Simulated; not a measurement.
# From PBE to G0W0: AsP (honeycomb bilayer)

Aim: the quasiparticle gap of AsP (honeycomb bilayer), starting from PBE.

Calculated with an electronic-structure code; PBE, then G0W0 on it, plane waves, PAW.

## 1. The structure

The cell holds 4 atoms: 2 P and 2 As. Its edges and angles: a = 3.440 Å, b = 3.440 Å, c = 39.100 Å, α = 90.0°, β = 90.0°, γ = 120.0°. Regions: layer 1 (PAs-hc), 2 atoms (1 P and 1 As); layer 2 (PAs-hc), 2 atoms (1 P and 1 As). Vacuum lies along c.

The start is a generated structure, not a measured one. At the settings of the band run the largest force is still 0.11 eV/Å. The Coulomb interaction is cut off across the vacuum.

## 2. Relaxation

The structure is relaxed first.

This step: DFT, PBE-D3(BJ), plane waves, PAW; PAW set soft_1.

input.yaml

```yaml
crystal:
  lattice:
    - [3.44, 0.0, 0.0]
    - [-1.72, 2.979127389, 0.0]
    - [0.0, 0.0, 39.1]
  atoms:
    - { symbol: P, position: [0.3333333333, 0.6666666667, 0.4578005116] }
    - { symbol: As, position: [0.6666666667, 0.3333333333, 0.4240409208] }
    - { symbol: P, position: [0.3333333333, 0.6666666667, 0.5759590792] }
    - { symbol: As, position: [0.6666666667, 0.3333333333, 0.5421994884] }
  periodic: [true, true, false]
kpoints:
  mp_grid: { grid: [9, 9, 1] }
hamiltonian:
  xc: pbe
  dispersion: d3bj
  pseudopotentials: { kind: paw, paw: { folder: soft_1 } }
scf:
  occupations: { method: fermi_dirac, width: 0.02 }
relax:
  f_tol: 0.01
  max_steps: 100
  cell: {}
output:
  write_density: true
  write_potential: true
  elf: true
  volumetric_format: npy
```

The run is started by

```
dft run input.yaml --threads 4 --pin off --max-ram 17510MiB --backend cpu --events-out ev --progress --plain --runs-dir out
```

Numbers of over 12 decimals in the logs are rounded to 6 here.

Log:

```text
Engine: dft, aarch64-unknown-linux-gnu
Pseudopotentials: kind: paw
Pseudopotential: P, paw, valence charge 5, recommended cutoff 420 eV (normal), soft_1/P.paw
Pseudopotential: As, paw, valence charge 15, recommended cutoff 420 eV (normal), soft_1/As.paw
Functional definition: PBE
  parameter kappa = 0.804
  parameter beta = 0.066725
  exchange = pbe_x(kappa = kappa, mu = beta*pi^2/3)
  correlation = pbe_c(beta = beta)
Crystal: 4 atoms, lattice volume = 400.705 Å³
Basis set: ecut = 420 eV, 7799 PW (Γ), exchange–correlation on 48×48×540 points (8 copies of the dense FFT grid, shifted against one another)
Bands: 24, of which v1, the nominal top of the filled ones, is band 20 counted from 1 (19 counted from 0)
Symmetry: 6 space group operations
Space group: P3m1 (ITA 156), of the structure as read, at distance tolerance 7.4e-5 Å
k-points: 12 of 81 (time reversal used)
Non-local potential: P, projectors of the file, l = 0: 2, l = 1: 2, l = 2: 1
Non-local potential: As, projectors of the file, l = 0: 2, l = 1: 2, l = 2: 3, l = 3: 1
PAW form: soft (Blöchl's): semilocal exchange-correlation on the pseudo side does not see the compensation charge
PAW one-centre angular grid: P, 110 points (default); XC on 64 Gauss nodes
PAW one-centre angular grid: As, 590 points (default); XC on 64 Gauss nodes
Initial density: superposition of atomic densities (neutral atoms: chi_scale 0, normalization atom)
Initial wavefunctions: pseudopotential atomic-orbital guess
Functional: x = pbe(κ = 0.804, μ = 0.219515), c = pbe(β = 0.066725)
SCF iter   1: F=—  HF=-11224.663270 eV  |F-HF|=—  |Δ(HF+E_count)|=         —  Δρ=1.56e-2  dr2=1.24e0  ethr=3.10e-3  ⟨swp⟩=13.8  Hψ=2076  notcnv=0
preconditioner: auto → Resta (q_TF=auto, 1.858 Å⁻¹)  ε∞=1.9  [insulator: Δε(μ)=1.151 eV  Ē_g=8.582 eV  σ=0.020 eV  W_gap=1.00  n_scr=22 (ndim 8)  ℏωp=8.3 eV  f_vac=0.738  D(μ)=0.00/eV (n_scr^D=0)  ε∞_Penn≈1.9  vacuum switching on, ρ_ref=5.3e-3 e/Å³]
SCF iter   2: F=—  HF=-11224.642872 eV  |F-HF|=—  |Δ(HF+E_count)|=   2.04e-2  Δρ=9.11e-3  dr2=1.65e0  ethr=3.10e-3  ⟨swp⟩=3.9  Hψ=554  notcnv=0
SCF iter   3: F=—  HF=-11224.533168 eV  |F-HF|=—  |Δ(HF+E_count)|=   1.10e-1  Δρ=6.49e-3  dr2=5.12e-1  ethr=3.10e-3  ⟨swp⟩=3.5  Hψ=543  notcnv=0
SCF iter   4: F=—  HF=-11224.482450 eV  |F-HF|=—  |Δ(HF+E_count)|=   5.07e-2  Δρ=3.07e-3  dr2=1.15e-1  ethr=1.28e-3  ⟨swp⟩=2.3  Hψ=517  notcnv=0
SCF iter   5: F=—  HF=-11224.470822 eV  |F-HF|=—  |Δ(HF+E_count)|=   1.16e-2  Δρ=8.70e-4  dr2=1.39e-2  ethr=2.87e-4  ⟨swp⟩=3.2  Hψ=490  notcnv=0
SCF iter   6: F=—  HF=-11224.469557 eV  |F-HF|=—  |Δ(HF+E_count)|=   1.27e-3  Δρ=2.35e-4  dr2=2.34e-4  ethr=3.49e-5  ⟨swp⟩=3.1  Hψ=436  notcnv=0
SCF iter   7: F=—  HF=-11224.469742 eV  |F-HF|=—  |Δ(HF+E_count)|=   1.86e-4  Δρ=9.72e-5  dr2=3.96e-5  ethr=5.84e-7  ⟨swp⟩=3.5  Hψ=689  notcnv=0
SCF iter   8: F=—  HF=-11224.469728 eV  |F-HF|=—  |Δ(HF+E_count)|=   1.45e-5  Δρ=1.73e-5  dr2=2.55e-6  ethr=9.89e-8  ⟨swp⟩=3.8  Hψ=592  notcnv=0
SCF iter   9: F=—  HF=-11224.469727 eV  |F-HF|=—  |Δ(HF+E_count)|=   8.43e-7  Δρ=6.32e-6  dr2=3.68e-7  ethr=6.38e-9  ⟨swp⟩=2.5  Hψ=569  notcnv=0
SCF iter  10: F=-11224.469727 eV  HF=-11224.469727 eV  |F-HF|=2.53e-8  |Δ(HF+E_count)|=   1.36e-8  Δρ=2.08e-6  dr2=2.07e-8  ethr=2.50e-10  ⟨swp⟩=14.4  Hψ=2627  notcnv=0
SCF 1 converged in 10 iterations: F = -11224.469727 eV  dr2 = 2.07e-8
  greatest PAW one-centre occupation: 0.999 electrons in one spin orbital (limit 2), on the As atom at site 3 (counted from 0), in its partial waves of l = 2
relax step   1: F+E_penalty+E_count = -11224.46972697 eV  Δ(F+E_penalty+E_count) = +0.000e0 eV  max|allowed force component| = 5.317e-2 eV/Å  Δτ_max = 0.0000 Å  P = -0.648 N/m  Ω = 400.705 Å³  fix = [c, alpha, beta]  reactions: c +0.000 N/m  (10 SCF iters, dr2 threshold 1.00e-7 eV, accepted)
[...]
relax step   2: F+E_penalty+E_count = -11224.47718007 eV  Δ(F+E_penalty+E_count) = -7.453e-3 eV  max|allowed force component| = 1.684e-1 eV/Å  Δτ_max = 0.1908 Å  P = +0.225 N/m  Ω = 396.650 Å³  energy of the carried Pulay correction = +9.177e-5 eV  fix = [c, alpha, beta]  reactions: c +0.000 N/m  (8 SCF iters, dr2 threshold 4.00e-7 eV, accepted)
[...]
relax step   3: F+E_penalty+E_count = -11224.48117337 eV  Δ(F+E_penalty+E_count) = -3.993e-3 eV  max|allowed force component| = 2.404e-2 eV/Å  Δτ_max = 0.0838 Å  P = -0.065 N/m  Ω = 398.343 Å³  energy of the carried Pulay correction = +5.335e-5 eV  fix = [c, alpha, beta]  reactions: c -0.000 N/m  (7 SCF iters, dr2 threshold 4.00e-7 eV, accepted)
[...]
relax step   4: F+E_penalty+E_count = -11224.48159882 eV  Δ(F+E_penalty+E_count) = -4.254e-4 eV  max|allowed force component| = 4.034e-3 eV/Å  Δτ_max = 0.0202 Å  P = -0.013 N/m  Ω = 398.186 Å³  energy of the carried Pulay correction = +5.689e-5 eV  fix = [c, alpha, beta]  reactions: c -0.000 N/m  (7 SCF iters, dr2 threshold 3.61e-8 eV, accepted)
[...]
relax step   5: F+E_penalty+E_count = -11224.48154336 eV  Δ(F+E_penalty+E_count) = +5.546e-5 eV  max|allowed force component| = 4.021e-3 eV/Å  Δτ_max = 0.0000 Å  P = -0.014 N/m  Ω = 398.186 Å³  fix = [c, alpha, beta]  reactions: c -0.000 N/m  stress off target by 1.42e-2 N/m on what of the cell is left free  SCF on the basis re-selected at this cell (its energy is not comparable with the rows above)  (8 SCF iters)
basis re-selected at this cell: Δ(F+E_penalty+E_count) = +5.546e-5 eV, ΔP = -0.001 N/m vs the last step (what re-selecting the basis moved, of the pressure what is left beyond the Pulay correction that the steps carried, after the strain that the cell walked since its last selection, with what the two solves' SCF thresholds leave and, on support functions, any second-order correction that the steps lacked; it is no m [...]
WARN: The output density's exchange-correlation potential varies sharply where the density is thin. Do not read a vacuum level from v_tot or v_xc, or from such a field of the output density. On a cell that repeats whose density bears no net charge and no dipole along the vacuum's axis use v_es (v_loc + v_h of the components); under efield.dipole_correction with no amplitude use v_es + v_field, which holds any externa [...]
SCF converged after 8 iterations
Free energy (F): -11224.481543 eV
Harris-Foulkes:  -11224.481543 eV  (|F-HF|=1.75e-10)
Internal energy: -11224.481543 eV  (E = F + TS)
E sigma→0 (E₀):  -11224.481543 eV
Fermi energy:    -4.719748 eV
--- Per-component energies (eV) ---
  E_band       = -1035.498138
  E_kinetic    = 327.583647
  E_local      = -105998.324046  (includes V_loc(G=0)·N_el)
  E_nonlocal   = -719.865174
  E_hartree    = 52930.993741
  E_xc         = -284.304218
  E_vxc        = -266.344275  (∫ρ·V_xc dr)
  E_paw        = -5143.480229  (= ΣΔE_a)
  E_vpaw       = -240.535915  (= ΣTr[D̂ρ^β])
  E_aug_tail   = -0.000011  (compensation charges beyond the density's cutoff)
  E_ewald      = 47664.021454
  E_disp       = -1.106708  (pairwise vdW)
  E_smearing   = -0.000000  (= −TS)
  E_closure    = -0.000000  (closes the sum)
  Σ components = -11224.481543   (vs F -11224.481543, Δ=0.00e0)
--- Forces (eV/Å), atoms counted from 1 ---
  atom   1  P      0.00000000    -0.00000000     0.00378654
  atom   2  As     0.00000000     0.00000000    -0.00105086
  atom   3  P      0.00000000    -0.00000000     0.00128542
  atom   4  As     0.00000000     0.00000000    -0.00402110
  max |Σ_I F_I| component: 5.51e-9 eV/Å
--- 2D stress c σ (N/m, compression-positive) ---
       -0.014193      -0.000000      -0.000000
       -0.000000      -0.014193      -0.000000
       -0.000000      -0.000000      -0.000000
  P = ½ c Tr σ = -0.0142 N/m
--- Band table (eV; the first three rows and the last of 12) ---
  k-point 0: bands = [... 16 lower, -5.9579, -5.5681, -5.5681, -5.2092, -3.0801, -2.4727, -2.1850, -2.1850]
  k-point 1: bands = [... 16 lower, -6.7359, -6.3387, -5.9472, -5.1114, -2.8960, -2.4415, -1.7778, -1.6651]
  k-point 2: bands = [... 16 lower, -7.0456, -6.6519, -6.5631, -5.3513, -3.7860, -3.1874, -1.2446, -1.1373]
  k-point 11: bands = [... 16 lower, -8.1760, -8.1538, -7.3177, -7.2234, -4.2961, -3.1791, -1.4782, -1.3191]
--- Relaxed structure (4 steps of the walk, 4 accepted, 1 SCFs on fresh bases) ---
  F+E_penalty+E_count = -11224.48154336 eV   max|allowed force component| = 4.021e-3 eV/Å   (the final SCF, on the basis selected at the relaxed cell)
  cell:  # Å, volume = 398.1862 Å³
    - [3.429173, 0, 0]
    - [-1.714587, 2.969751, 0]
    - [0, 0, 39.1]
  atoms:
    - { symbol: P, position: [0.333333, 0.666667, 0.461057] }
    - { symbol: As, position: [0.666667, 0.333333, 0.427232] }
    - { symbol: P, position: [0.333333, 0.666667, 0.572764] }
    - { symbol: As, position: [0.666667, 0.333333, 0.538947] }
```

The job ended after 16 s (4 threads of Arm Neoverse V1, shared host; peak memory 0.66 GiB; 60 s of CPU time).

The steps of the relaxation:

```tsv
step	energy less that of the first step (eV)	largest force component (eV/Å)	volume (Å³)
1	0.0000	0.0532	400.70
2	-0.0075	0.1684	396.65
3	-0.0114	0.0240	398.34
4	-0.0119	0.0040	398.19
5*	-0.0118	0.0040	398.19
```

Relaxation steps marked * repeat the geometry before them on a plane-wave basis chosen anew for their cell, so energy and pressure can jump there.

Forces are held to the 6 operations that the run works with; a distortion that breaks them can't arise in this run.

```tsv
cell as run	before	after	change
a (Å)	3.440	3.429	-0.3 %
b (Å)	3.440	3.429	-0.3 %
```

The atoms that moved most (Å, along periodic axes as changes of fractional coordinates times the final cell, across vacuum about the mean position):

```tsv
atom	dx	dy	dz	length
P1	0.000	0.000	0.127	0.127
As4	0.000	0.000	-0.127	0.127
P3	0.000	0.000	-0.125	0.125
As2	0.000	0.000	0.125	0.125
```

The relaxed structure:

```xyz
4
Lattice="3.4292 0.0000 0.0000 -1.7146 2.9698 0.0000 0.0000 0.0000 39.1000" Properties=species:S:1:pos:R:3
P     0.0000    1.9798   18.0273
As    1.7146    0.9899   16.7048
P     0.0000    1.9798   22.3951
As    1.7146    0.9899   21.0728
```

The program's warnings for this run: xc potential rough in thin density.

## 3. Bands along the symmetry lines

Levels along a band path and on the mesh show where this functional puts the band edges.

This step: DFT, PBE, plane waves, PAW; PAW set soft_1.

The cell differs from the one that the last finished run ended in (c 39.100 → 34.600 Å).

input.yaml

```yaml
crystal:
  lattice:
    - [3.4291732804, 0.0, 0.0]
    - [-1.7145866402, 2.9697511748, 0.0]
    - [0.0, 0.0, 34.6]
  atoms:
    - { symbol: P, position: [0.3333333333, 0.6666666667, 0.4559943005] }
    - { symbol: As, position: [0.6666666667, 0.3333333333, 0.4177698964] }
    - { symbol: P, position: [0.3333333333, 0.6666666667, 0.5822301036] }
    - { symbol: As, position: [0.6666666667, 0.3333333333, 0.5440144437] }
  periodic: [true, true, false]
kpoints:
  mp_grid: { grid: [6, 6, 1] }
  band_path:
    path:
      - [0, 0, 0]
      - [0.5, 0, 0]
      - [0.3333333333333, 0.3333333333333, 0]
      - [0, 0, 0]
    npoints: 10
hamiltonian:
  xc: pbe
  pseudopotentials: { kind: paw, paw: { folder: soft_1 } }
scf:
  occupations: { method: fermi_dirac, width: 0.02 }
  n_extra_bands: 5
output:
  eigenvalues: true
  forces: true
  stress: true
  write_density: true
  write_potential: true
  elf: true
  volumetric_format: npy
```

Log:

```text
[...]
Crystal: 4 atoms, lattice volume = 352.359 Å³
Basis set: ecut = 420 eV, 6859 PW (Γ), exchange–correlation on 48×48×480 points (8 copies of the dense FFT grid, shifted against one another)
Bands: 25, of which v1, the nominal top of the filled ones, is band 20 counted from 1 (19 counted from 0)
Symmetry: 6 space group operations
[...]
k-points: 7 of 36 (time reversal used)
[...]
SCF iter   1: F=—  HF=-11223.527150 eV  |F-HF|=—  |Δ(HF+E_count)|=         —  Δρ=1.66e-2  dr2=1.27e0  ethr=3.10e-3  ⟨swp⟩=15.4  Hψ=1361  notcnv=0
[...]
SCF iter  10: F=-11223.330571 eV  HF=-11223.330571 eV  |F-HF|=4.47e-8  |Δ(HF+E_count)|=   3.73e-8  Δρ=2.70e-6  dr2=2.44e-8  ethr=2.50e-10  ⟨swp⟩=21.4  Hψ=1764  notcnv=0
SCF 1 converged in 10 iterations: F = -11223.330571 eV  dr2 = 2.44e-8
[...]
NSCF: frozen V_eff on 31 k-points
WARN: The input density's exchange-correlation potential varies sharply where the density is thin. Do not read a vacuum level from v_tot or v_xc, or from such a field of the output density. On a cell that repeats whose density bears no net charge and no dipole along the vacuum's axis use v_es (v_loc + v_h of the components); under efield.dipole_correction with no amplitude use v_es + v_field, which holds any external [...]
SCF converged after 10 iterations
Free energy (F): -11223.330571 eV
[...]
Internal energy: -11223.330571 eV  (E = F + TS)
E sigma→0 (E₀):  -11223.330571 eV
Fermi energy:    -4.736278 eV
[...]
--- Forces (eV/Å), atoms counted from 1 ---
  atom   1  P      0.00000000    -0.00000000    -0.09196241
  atom   2  As    -0.00000000     0.00000000    -0.06617340
  atom   3  P      0.00000000    -0.00000000     0.05161684
  atom   4  As     0.00000000     0.00000000     0.10654147
  max |Σ_I F_I| component: 2.25e-5 eV/Å
--- 2D stress c σ (N/m, compression-positive) ---
        2.023956      -0.000000       0.000000
       -0.000000       2.023956       0.000000
        0.000000       0.000000       0.000000
  P = ½ c Tr σ = 2.0240 N/m
--- Band table (eV; the first three rows and the last of 7) ---
  k-point 0: bands = [... 16 lower, -5.9509, -5.5577, -5.5577, -5.2030, -3.0744, -2.4644, -2.1796, -2.1796, ... 1 higher]
  k-point 1: bands = [... 16 lower, -6.7026, -6.6820, -6.2858, -5.1498, -3.3344, -2.8364, -1.4580 (-1.4580°), -1.1370, ... 1 higher]
  k-point 2: bands = [... 16 lower, -7.6301, -7.2318, -6.5651, -6.1755, -4.3216, -3.4180, -2.0141, -1.1522, ... 1 higher]
  k-point 6: bands = [... 16 lower, -8.1702, -8.1481, -7.3106, -7.2154, -4.2907, -3.1720, -1.4735, -1.3136, ... 1 higher]
  ° read free of the cell's end (the report's vacuum.weakly_bound_levels)
```

The job ended after 4.7 s (4 threads; peak memory 0.6 GiB).

Numbers from this step:

```yaml
filled_bands: 20
gap: 0.7659 eV
valence_top_at: k = (0.067, 0.067, 0.000)
conduction_bottom_at: k = (0.350, 0.000, 0.000)
least_direct_gap: 1.542 eV
cell_height: 34.6 Å
thickness_between_outer_atoms: 5.690 Å
ionisation_potential_top_face: 5.532 eV
electron_affinity_top_face: 4.766 eV
```

Over mesh and path the gap is 0.766 eV, from k = (0.067, 0.067, 0.000) to k = (0.350, 0.000, 0.000). The least direct gap found is 1.542 eV, at k = (0.250, 0.000, 0.000). On the 6×6×1 mesh alone the same run gives 0.828 eV, so that mesh misses an edge of PBE: 0.828 − 0.766 = +0.062 eV. The program's warnings for this run: xc potential rough in thin density.

The electronic bands at the labelled points (eV, zero at the top of the highest nominally filled band):

```tsv
point	band 17	band 18	band 19	band 20	band 21	band 22	band 23	band 24
Γ	-0.85	-0.46	-0.46	-0.10	2.02	2.63	2.92	2.92
halfway	-2.11	-1.71	-1.39	-0.42	1.13	1.81	3.79	3.92
M	-2.89	-2.62	-2.49	-1.81	1.11	1.47	2.35	3.47
halfway	-3.61	-2.83	-2.58	-1.78	1.75	2.27	3.01	3.52
K	-3.07	-3.05	-2.21	-2.12	0.81	1.93	3.63	3.79
halfway	-3.31	-2.91	-1.29	-0.50	2.28	2.75	3.05	3.55
Γ	-0.85	-0.46	-0.46	-0.10	2.02	2.63	2.92	2.92
```

ELF in the ca plane at fractional y = 0.333, with atoms of As within 0.2 Å of it. It is the smooth field of the valence electrons, not physical close to the nuclei.

Values, 5 rows by 16 columns, each cell a mean:
```
0.00 0.00 0.00 0.00 0.04 0.44 0.80 0.54 0.54 0.22 0.37 0.64 0.54 0.37 0.13 0.02
0.00 0.00 0.00 0.00 0.10 0.67 0.85 0.20 0.37 0.07 0.55 0.44 0.29 0.18 0.02 0.00
0.00 0.00 0.00 0.00 0.05 0.47 0.81 0.52 0.53 0.21 0.39 0.63 0.53 0.35 0.11 0.01
0.00 0.00 0.00 0.00 0.01 0.06 0.26 0.40 0.62 0.62 0.13 0.33 0.55 0.68 0.54 0.10
0.00 0.00 0.00 0.00 0.00 0.05 0.22 0.37 0.62 0.64 0.13 0.30 0.54 0.69 0.56 0.11
```
Columns run along c (16.0 Å, from fractional 0.21 to 0.67 of the cell), rows up along a (3.4 Å). Atoms in or near the plane, at fractional coordinates: As at (0.42, 0.67), As at (0.54, 0.67).

Electrostatic potential energy in the ca plane at fractional y = 0.333, with atoms of As within 0.2 Å of it. With pseudopotentials it is smooth inside the atoms' cores, unlike the true potential.

Values in eV, 5 rows by 16 columns, each cell a mean:
```
  0   0   0   0   0  -1  -7 -17 -11  -3  -2 -15 -15  -4   0   0
  0   0   0   0   0  -1 -12  -1 -14  -2  -4  -8 -11  -3   0   0
  0   0   0   0   0  -1  -8 -16 -11  -2  -3 -15 -15  -4   0   0
  0   0   0   0   0  -1  -2  -6  -8  -5  -1  -5  -7  -7  -1   0
  0   0   0   0   0  -1  -2  -5  -8  -6  -1  -4  -7  -8  -1   0
```
Columns run along c (16.0 Å, from fractional 0.21 to 0.67 of the cell; values clipped at the 3rd and 97th percentile), rows up along a (3.4 Å). Atoms in or near the plane, at fractional coordinates: As at (0.42, 0.67), As at (0.54, 0.67).

(Part 1 of 2 ends here.)

[Paths, hosts, dates, memory and timing lines, banners, echoed tables and standing remarks are left out of the program output.]

[Logs are printed without paths, hosts, clocks, repeated set-up lines and the standing remarks that a program may print on its own settings, such as how far it seeks lower states.]

[Runs of the session that timed out or met a known fault of the program may be left out.]

[Cells called generated may have been cut or substituted from an entry of the Crystallography Open Database or the Materials Project.]

[Hosts, paths, dates, database ids (printed as entryN), source tags and the programs' standing remarks are cut or masked in the printed files.]
